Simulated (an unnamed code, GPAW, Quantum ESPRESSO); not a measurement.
**AlNi3: valence-band photoemission**

What would valence photoemission of AlNi3 look like, and what sets its shape?

Program: unnamed code, Quantum ESPRESSO 7.5 and GPAW 26.7.0. Level of theory: DFT, PBE, plane-wave PAW, default files, scalar-relativistic, in the first sound run; inputs show where later runs differ. Results are calculated unless marked as measured.

Report form: the programs' logs are mostly left out.

### 1. Set-up

It takes space group Pm-3m (No. 221, cubic). The conventional cell has a = 3.523 Å, b = 3.523 Å, c = 3.523 Å, α = 90.00°, β = 90.00°, γ = 90.00°. Ni has 8 Ni at 2.49 Å and 4 Al at 2.49 Å nearest. Nearest to Al lie 12 Ni at 2.49 Å. Farther neighbours are not listed.

### 2. Self-consistent run, DOS and bands

The base run gives the projected DOS, from which the spectra are built. The DOS is taken on a denser mesh than the density.

Contents of input.yaml:

```yaml
crystal:
  lattice:
    - [3.5230547267, 0.0, 0.0]
    - [0.0, 3.5230547267, 0.0]
    - [0.0, 0.0, 3.5230547267]
  atoms:
    - { symbol: Ni, position: [0.5, 0.5, 0.0], spin: 1.0 }
    - { symbol: Ni, position: [0.5, 0.0, 0.5], spin: 1.0 }
    - { symbol: Ni, position: [0.0, 0.5, 0.5], spin: 1.0 }
    - { symbol: Al, position: [0.0, 0.0, 0.0] }
magnetization:
  spin_polarized: true
kpoints:
  mp_grid: { grid: [10, 10, 10] }
  band_path:
    path:
      - [[0.0, 0.0, 0.0], [0.0, 0.5, 0.0], [0.5, 0.5, 0.0], [0.0, 0.0, 0.0], [0.5, 0.5, 0.5], [0.0, 0.5, 0.0]]
      - [[0.5, 0.5, 0.5], [0.5, 0.5, 0.0]]
    npoints: 15
scf:
  occupations: { method: fermi_dirac, width: 0.05 }
  n_extra_bands: 12
hamiltonian:
  xc: pbe
  pseudopotentials: { kind: paw }
output:
  forces: true
  stress: true
  dos:
    projected: true
    de: 0.05
    e_range: [-30, 12]
    nscf_kmesh: { grid: [18, 18, 18] }
  fatbands: true
  write_density: true
  write_potential: true
  elf: true
  volumetric_format: npy
```

Command:

```bash
> dft run input.yaml --threads 2 --pin off --max-ram 6144MiB --backend cpu --events-out ev --progress --plain --runs-dir out
```

It took 22 s on 2 threads of Arm Neoverse V2, shared host; peak memory 0.55 GiB.

Numbers from this step:

* free energy: -18058.3681 eV
* energy at zero smearing: -18058.3544 eV
* smearing term TS: 0.02736 eV
* Fermi energy: 16.48 eV
* magnetization: 0.6983 μB
* absolute magnetization: 0.8810 μB
* site moments: 0.2596, 0.2596, 0.2596, -0.01625 μB
* symmetry operations: 48
* pressure: 7.320 GPa
* zero of energy: Fermi level
* share of occupied states in no projected shell: 0.0173 of the occupied states in the window
* DOS at the Fermi level: 3.237 states/eV/cell

The electronic bands at the labelled points (eV, zero at the Fermi level; # counts the bands kept):

| point | up #14 | up #17 | up #18 | up #19 | down #13 | down #14 | down #15 | down #17 |
| --- | --- | --- | --- | --- | --- | --- | --- | --- |
| Γ | -0.07 | 0.82 | 0.82 | 0.82 | 0.02 | 0.37 | 0.37 | 0.79 |
| 0.47 of the way | -0.62 | -0.07 | 2.46 | 2.46 | -0.51 | -0.51 | -0.42 | 0.37 |
| X | -1.22 | -0.07 | 5.63 | 5.63 | -0.96 | -0.96 | -0.85 | 0.37 |
| 0.47 of the way | -1.09 | -0.50 | 2.53 | 2.69 | -0.88 | -0.88 | -0.54 | -0.08 |
| M | -1.25 | -0.60 | 0.88 | 0.88 | -1.18 | -1.15 | -0.81 | -0.47 |
| 0.47 of the way | -0.82 | -0.09 | 0.98 | 4.10 | -0.89 | -0.63 | -0.57 | 0.03 |
| Γ | -0.07 | 0.82 | 0.82 | 0.82 | 0.02 | 0.37 | 0.37 | 0.79 |
| 0.47 of the way | -0.92 | 0.57 | 1.35 | 1.35 | -0.87 | -0.73 | -0.73 | 0.63 |
| R | -1.10 | -0.25 | -0.25 | -0.25 | -1.21 | -0.92 | -0.92 | 0.12 |
| 0.47 of the way | -1.04 | -0.34 | 1.47 | 1.81 | -0.88 | -0.79 | -0.70 | 0.04 |
| X | -1.22 | -0.07 | 5.63 | 5.63 | -0.96 | -0.96 | -0.85 | 0.37 |
| jump to R | -1.10 | -0.25 | -0.25 | -0.25 | -1.21 | -0.92 | -0.92 | 0.12 |
| 0.47 of the way | -1.05 | -0.50 | 0.41 | 0.41 | -0.95 | -0.87 | -0.76 | -0.12 |
| M | -1.25 | -0.60 | 0.88 | 0.88 | -1.18 | -1.15 | -0.81 | -0.47 |

Of the projections kept (Ni s, Ni d, Al s, Al p, not projected), the largest for each band there; the rest of the weight can lie on other orbitals:

| point | up #14 | up #17 | up #18 | up #19 | down #13 | down #14 | down #15 | down #17 |
| --- | --- | --- | --- | --- | --- | --- | --- | --- |
| Γ | Ni d 1.00 | Al p 0.89 | Al p 0.89 | Al p 0.89 | Ni d 1.00 | Ni d 1.00 | Ni d 1.00 | Al p 0.89 |
| X | Ni d 0.95 | Ni d 1.00 | not projected 0.96 | not projected 0.96 | Ni d 0.99 | Ni d 0.99 | Ni d 0.98 | Ni d 1.00 |
| M | Ni d 0.73 | Ni d 0.71 | Ni d 0.73 | Ni d 0.73 | Ni d 1.00 | Ni d 0.75 | Ni d 1.00 | Ni d 0.72 |
| Γ | Ni d 1.00 | Al p 0.89 | Al p 0.89 | Al p 0.89 | Ni d 1.00 | Ni d 1.00 | Ni d 1.00 | Al p 0.89 |
| R | Ni d 1.00 | Ni d 1.00 | Ni d 1.00 | Ni d 1.00 | Ni d 0.98 | Ni d 0.99 | Ni d 0.99 | Ni d 1.00 |
| X | Ni d 0.95 | Ni d 1.00 | not projected 0.96 | not projected 0.96 | Ni d 0.99 | Ni d 0.99 | Ni d 0.98 | Ni d 1.00 |

The DOS has structure finer than the step of the table below, so its rows give means over 1 eV, whole bins alone (the curve runs from -11.7 to 12.0 eV). Peaks (eV: height): total -3.2: 9.16, -2.7: 8.08, -2.2: 8.98, -1.0: 13.3; Ni 3d -3.2: 7.68, -2.7: 7.12, -2.2: 8.36, -1.2: 12.8; Al 3p -4.8: 0.488, -3.0: 0.787, -2.6: 0.612, 1.4: 0.637; Ni 4s -3.3: 0.784, 4.8: 0.539, 6.9: 0.408, 7.7: 0.457; Al 3s -5.8: 0.352, -4.4: 0.217, -0.4: 0.271, 4.4: 0.199.

* holds the states left over by the projection beside any projected weight of its own. Table of DOS by E, zero at the Fermi level; means over each step; values in states/eV/cell:

| E (eV) | total | Ni 3d | Al 3p | Ni 4s | Al 3s | Ni 4p* |
| --- | --- | --- | --- | --- | --- | --- |
| -11 | 0 | 0 | 0 | 0 | 0 | 0 |
| -10 | 0.120 | 0.00100 | 0.00863 | 0.0793 | 0.0308 | 3.5e-4 |
| -9 | 0.340 | 0.00539 | 0.0532 | 0.186 | 0.0928 | 0.00230 |
| -8 | 0.542 | 0.0215 | 0.104 | 0.235 | 0.176 | 0.00618 |
| -7 | 0.632 | 0.0637 | 0.140 | 0.193 | 0.227 | 0.00957 |
| -6 | 0.864 | 0.199 | 0.232 | 0.205 | 0.216 | 0.0118 |
| -5 | 1.40 | 0.511 | 0.418 | 0.326 | 0.129 | 0.0199 |
| -4 | 2.57 | 1.76 | 0.361 | 0.310 | 0.0983 | 0.0367 |
| -3 | 7.24 | 6.22 | 0.572 | 0.290 | 0.0183 | 0.142 |
| -2 | 6.56 | 6.03 | 0.241 | 0.0977 | 0.0127 | 0.175 |
| -1 | 10.1 | 9.56 | 0.123 | 0.192 | 0.0501 | 0.136 |
| 0 | 3.76 | 3.24 | 0.125 | 0.115 | 0.158 | 0.124 |
| 1 | 1.37 | 0.772 | 0.406 | 0.101 | 0.0305 | 0.0590 |
| 2 | 1.27 | 0.482 | 0.481 | 0.137 | 0.0531 | 0.114 |
| 3 | 0.800 | 0.197 | 0.347 | 0.0913 | 0.0322 | 0.133 |
| 4 | 0.795 | 0.161 | 0.217 | 0.174 | 0.121 | 0.122 |
| 5 | 1.37 | 0.212 | 0.295 | 0.466 | 0.141 | 0.257 |
| 6 | 1.11 | 0.116 | 0.245 | 0.284 | 0.0521 | 0.410 |
| 7 | 1.23 | 0.0954 | 0.175 | 0.301 | 0.0531 | 0.605 |
| 8 | 1.52 | 0.0808 | 0.176 | 0.349 | 0.135 | 0.779 |
| 9 | 1.33 | 0.0559 | 0.201 | 0.264 | 0.0677 | 0.736 |
| 10 | 1.53 | 0.0519 | 0.255 | 0.296 | 0.0330 | 0.892 |
| 11 | 1.44 | 0.0336 | 0.165 | 0.231 | 0.0163 | 0.991 |

Sums over each group's atoms; a table of it gives point samples, which can step over narrow peaks. The DOS of the group by E, zero at the Fermi level; values in states/eV:

| E (eV) | Ni1: Ni 3d | Al4: Al 3p | Ni1: Ni 4s | Al4: Al 3s |
| --- | --- | --- | --- | --- |
| -11 | 0 | 0 | 0 | 0 |
| -10 | 1.0e-3 | 0.00604 | 0.0907 | 0.0334 |
| -9 | 0.00504 | 0.0531 | 0.187 | 0.0923 |
| -8 | 0.0196 | 0.104 | 0.231 | 0.167 |
| -7 | 0.0583 | 0.126 | 0.176 | 0.224 |
| -6 | 0.280 | 0.238 | 0.203 | 0.295 |
| -5 | 0.484 | 0.471 | 0.359 | 0.128 |
| -4 | 1.72 | 0.402 | 0.287 | 0.0840 |
| -3 | 6.27 | 0.649 | 0.127 | 0.0198 |
| -2 | 6.61 | 0.198 | 0.0898 | 0.00884 |
| -1 | 11.9 | 0.120 | 0.244 | 0.0171 |
| 0 | 2.83 | 0.106 | 0.110 | 0.156 |
| 1 | 0.862 | 0.398 | 0.103 | 0.0158 |
| 2 | 0.454 | 0.478 | 0.136 | 0.0541 |
| 3 | 0.192 | 0.348 | 0.0920 | 0.0323 |
| 4 | 0.149 | 0.210 | 0.110 | 0.131 |
| 5 | 0.219 | 0.326 | 0.483 | 0.142 |
| 6 | 0.112 | 0.240 | 0.279 | 0.0496 |
| 7 | 0.103 | 0.173 | 0.341 | 0.0476 |
| 8 | 0.0789 | 0.172 | 0.346 | 0.136 |
| 9 | 0.0476 | 0.167 | 0.226 | 0.0647 |
| 10 | 0.0519 | 0.259 | 0.299 | 0.0335 |
| 11 | 0.0391 | 0.181 | 0.249 | 0.0184 |

This run's widths, added to any smearing of the DOS itself: Gaussian 0.6 eV, Lorentzian 0.1 eV plus 0.08 an eV of depth. Table of intensity by binding energy, zero at the Fermi level; values in % of the maximum within 13 eV:

| binding energy (eV) | 21.2 eV | 150 eV | 1486.7 eV | 9251.7 eV |
| --- | --- | --- | --- | --- |
| -1 | 1.76 | 1.75 | 1.79 | 2.31 |
| 0 | 27.1 | 26.8 | 27.4 | 34.7 |
| 1 | 99.6 | 99.6 | 99.6 | 99.0 |
| 2 | 65.3 | 65.1 | 65.1 | 63.2 |
| 3 | 58.8 | 58.3 | 59.1 | 74.0 |
| 4 | 22.2 | 21.6 | 23.5 | 55.7 |
| 5 | 8.27 | 7.55 | 9.73 | 46.0 |
| 6 | 4.02 | 3.32 | 5.34 | 35.6 |
| 7 | 2.26 | 1.62 | 3.58 | 32.7 |
| 8 | 1.39 | 0.895 | 2.69 | 30.9 |
| 9 | 0.815 | 0.520 | 1.77 | 22.6 |
| 10 | 0.438 | 0.310 | 0.914 | 11.2 |
| 11 | 0.235 | 0.196 | 0.362 | 3.12 |

Maxima picked by a test of local sharpness, so broad peaks and shoulders can be missing; peaks within 0.45 eV of a curve's cut are left out. Valence peaks, by row:

| photon energy (eV) | binding energy (eV) | height (% of the maximum within 13 eV) | main shell | its share (%) |
| --- | --- | --- | --- | --- |
| 21.2 | 2.1 | 65.52 | Ni 3d | 98.74 |
| 21.2 | 1 | 100 | Ni 3d | 99.3 |
| 150 | 2.1 | 65.23 | Ni 3d | 99.7 |
| 150 | 1 | 100 | Ni 3d | 99.83 |
| 1487 | 2.1 | 65.27 | Ni 3d | 98.17 |
| 1487 | 1 | 100 | Ni 3d | 98.35 |
| 9252 | 7.45 | 33.13 | Ni 4s | 69.7 |
| 9252 | 3.25 | 77.07 | Ni 3d | 48.75 |
| 9252 | 0.9 | 100 | Ni 3d | 72.24 |

Shapes are the site's partial DOS without matrix elements, which overweights lines from ligand s bands. Intensity against emission energy less the core level's binding energy, zero at the Fermi level; read off at these points; values in % of the unpolarised maximum:

| emission energy less the core level's binding energy (eV) | Ni L-alpha | Al K-beta | Al L2,3 |
| --- | --- | --- | --- |
| -11.50 | 0.456 | 2.05 | 3.20 |
| -11.00 | 0.516 | 2.71 | 5.05 |
| -10.50 | 0.593 | 3.87 | 9.46 |
| -10.00 | 0.691 | 5.95 | 18.2 |
| -9.50 | 0.820 | 9.18 | 29.7 |
| -9.00 | 0.993 | 13.3 | 42.3 |
| -8.50 | 1.23 | 18.0 | 56.7 |
| -8.00 | 1.57 | 22.9 | 74.1 |
| -7.50 | 2.06 | 27.8 | 89.5 |
| -7.00 | 2.78 | 33.8 | 96.8 |
| -6.50 | 3.85 | 42.1 | 99.9 |
| -6.42 | 4.06 | 43.6 | 100.0 |
| -6.00 | 5.35 | 52.2 | 92.4 |
| -5.50 | 7.65 | 65.1 | 69.7 |
| -5.00 | 11.9 | 78.7 | 64.8 |
| -4.50 | 19.1 | 85.1 | 65.9 |
| -4.00 | 30.6 | 84.7 | 46.3 |
| -3.50 | 48.6 | 91.1 | 23.8 |
| -3.00 | 65.4 | 99.9 | 14.0 |
| -2.50 | 74.1 | 86.6 | 10.00 |
| -2.00 | 79.5 | 60.3 | 8.62 |
| -1.50 | 90.2 | 41.5 | 10.8 |
| -1.00 | 99.7 | 32.9 | 25.6 |
| -0.50 | 78.7 | 27.1 | 62.5 |
| -0.32 | 65.2 | 23.8 | 65.2 |
| 0.00 | 40.8 | 16.6 | 44.3 |
| 0.50 | 15.7 | 7.45 | 7.59 |
| 1.00 | 7.02 | 3.94 | 1.13 |

Shapes are the site's partial DOS without matrix elements, which overweights lines from ligand s bands. Emission peaks, by row:

| line | energy (eV) | height (%) |
| --- | --- | --- |
| Ni L-alpha | -1.05 | 100 |
| Al K-beta | -4.4 | 85.29 |
| Al K-beta | -3 | 100 |
| Al L2,3 | -6.45 | 100 |
| Al L2,3 | -4.7 | 67.46 |
| Al L2,3 | -0.35 | 65.8 |

The broadened DOS, unweighted empty DOS has structure finer than the step of the table below, so its rows give means over 0.5 eV, whole bins alone (the curve runs from -0.925 to 11.3 eV). Peaks (eV: height): 0.17: 1.59, 1.38: 1.72, 4.97: 1.40, 7.88: 1.52, 10.78: 1.58.

Broadened DOS, unweighted empty DOS against E, zero at the Fermi level; means over each step:

| E (eV) | broadened DOS, unweighted empty DOS (states/eV/cell) |
| --- | --- |
| -0.5 | 0.148 |
| 0.0 | 1.18 |
| 0.5 | 1.26 |
| 1.0 | 1.39 |
| 1.5 | 1.63 |
| 2.0 | 1.27 |
| 2.5 | 1.00 |
| 3.0 | 0.802 |
| 3.5 | 0.661 |
| 4.0 | 0.789 |
| 4.5 | 1.19 |
| 5.0 | 1.37 |
| 5.5 | 1.24 |
| 6.0 | 1.11 |
| 6.5 | 1.14 |
| 7.0 | 1.25 |
| 7.5 | 1.40 |
| 8.0 | 1.51 |
| 8.5 | 1.47 |
| 9.0 | 1.28 |
| 9.5 | 1.35 |
| 10.0 | 1.52 |
| 10.5 | 1.57 |
| 11.0 | 1.49 |

Spin density in the ac plane at fractional y = 0.000, with atoms of Ni and Al within 0.2 Å of it.

Ten even steps from '_' (-0.03 × 1e-1 e/Å³) to '@' (9.50 × 1e-1 e/Å³), each cell a mean:
```
____________________________
____________________________
____________________________
____________________________
____________________________
____________::==..__________
__________..++@@==__________
____________--++::__________
______________..____________
____________________________
____________________________
____________________________
____________________________
____________________________
```
Columns run along a (3.5 Å), rows up along c (3.5 Å). Atoms in or near the plane, at fractional coordinates: Ni at (0.50, 0.50), Al at (0.00, 0.00).

Valence density in the ac plane at fractional y = 0.000, with atoms of Ni and Al within 0.2 Å of it. It is the smooth field of the valence electrons, not physical close to the nuclei.

Ten steps, logarithmic in the rise over the least value, from '_' (0 e/Å³) to '@' (53 e/Å³), each cell a mean:
```
____________________________
____________________________
______________..____________
________....::::::....______
________..--++++++--..______
______..::++##%%##++::______
______..--**@@@@%%++::..____
______..--++%%@@##++::______
______..::--++**++--..______
________..::----::....______
__________........__________
____________________________
____________________________
____________________________
```
Columns run along a (3.5 Å), rows up along c (3.5 Å). Atoms in or near the plane, at fractional coordinates: Ni at (0.50, 0.50), Al at (0.00, 0.00).

Electrostatic potential energy in the ac plane at fractional y = 0.000, with atoms of Ni and Al within 0.2 Å of it. With pseudopotentials it is smooth inside the atoms' cores, unlike the true potential.

Values in eV, 14 rows by 14 columns, each cell a mean:
```
 11   7   1   2  11  16  18  18  18  16   9   1   2   8
  3   1   0   6  13  16  17  17  17  16  12   4   0   2
  0   1   5  11  14  15  14  13  14  15  13   9   4   1
  8  10  12  14  12   6  -2  -5   0   8  13  13  12   9
 16  16  16  14   4 -13 -28 -34 -26 -10   8  15  16  16
 18  18  17  12  -6 -30 -44 -47 -42 -26   0  14  17  18
 19  18  17  10 -12 -38 -47 -47 -47 -34  -5  13  17  18
 18  18  17  12  -8 -33 -45 -47 -44 -28  -2  14  17  18
 16  16  16  13   2 -17 -33 -38 -30 -13   6  15  16  16
 11  12  13  14  11   2  -8 -12  -6   4  12  14  13  11
  1   3   7  12  14  13  12  10  12  14  14  11   6   2
  2   0   0   7  13  16  17  17  17  16  12   5   0   1
 10   6   0   3  12  16  18  18  18  16  10   1   1   7
 13  10   2   1  11  16  18  19  18  16   8   0   3  11
```
Columns run along a (3.5 Å; values clipped at the 3rd and 97th percentile), rows up along c (3.5 Å). Atoms in or near the plane, at fractional coordinates: Ni at (0.50, 0.50), Al at (0.00, 0.00).

Recipe: projected DOS times atomic cross section and asymmetry factor (linear light, 54.7° from the polarisation), occupied states only, Fermi edge at 77 K, a Lorentzian width of 0.1 eV growing by 0.08 eV per eV of binding energy, and a resolution of 0.6 eV. Curves are cut 10 eV under the photon energy, above any shell that the free atom's threshold puts out of reach, or at the lower edge of the window: 11.2 eV at 21.2 eV, 11.8 eV at 150 eV, 11.8 eV at 1486.7 eV and 11.8 eV at 9251.7 eV. A star in tables and legends marks shells that hold the states left over by the projection (1.7 % of the filled ones), a stand-in for orbitals that the files don't project on. Matrix elements of the solid and inelastic losses aren't modelled, nor non-dipole terms, which matter above 3 keV.

How the area divides among the shells (%):

| shell | 21.2 eV | 150 eV | 1486.7 eV | 9251.7 eV |
| --- | --- | --- | --- | --- |
| Ni 4s | 0.5 | 0.3 | 4.1 | 47.9 |
| Ni 3d | 96.9 | 99.1 | 93.1 | 40.0 |
| Al 3s | 1.1 | 0.3 | 2.0 | 10.7 |

Cross sections used, in Mb an electron:

| shell | 21.2 eV | 150 eV | 1486.7 eV | 9251.7 eV |
| --- | --- | --- | --- | --- |
| Ni 4s | 0.034 | 0.015 | 3.6e-4 | 6.7e-6 |
| Ni 3d | 0.56 | 0.45 | 6.8e-4 | 4.6e-7 |
| Al 3s | 0.15 | 0.028 | 3.5e-4 | 2.9e-6 |

At this lattice the functional leaves a pressure of 7.3 GPa, which widens the bands against the functional's own equilibrium. At the Fermi level the DOS is 3.24 states/eV a cell, and on the broadened curves Ni 3d holds 85 % of the total there.

(Part 1 of 3 ends here.)

[Logs are printed without paths, hosts, clocks, repeated set-up lines and the standing remarks that a program may print on its own settings, such as how far it seeks lower states.]

[Hosts, paths, dates, database ids (printed as entryN), source tags and the programs' standing remarks are cut or masked in the printed files.]

[Maps of the electrostatic potential energy from the unnamed code leave out the sawtooth potential of an applied field or a dipole correction, so their vacuum need not be flat; work functions include it.]

[Peak lists hold at most the 14 tallest peaks of each spectrum; further lines can be left out.]
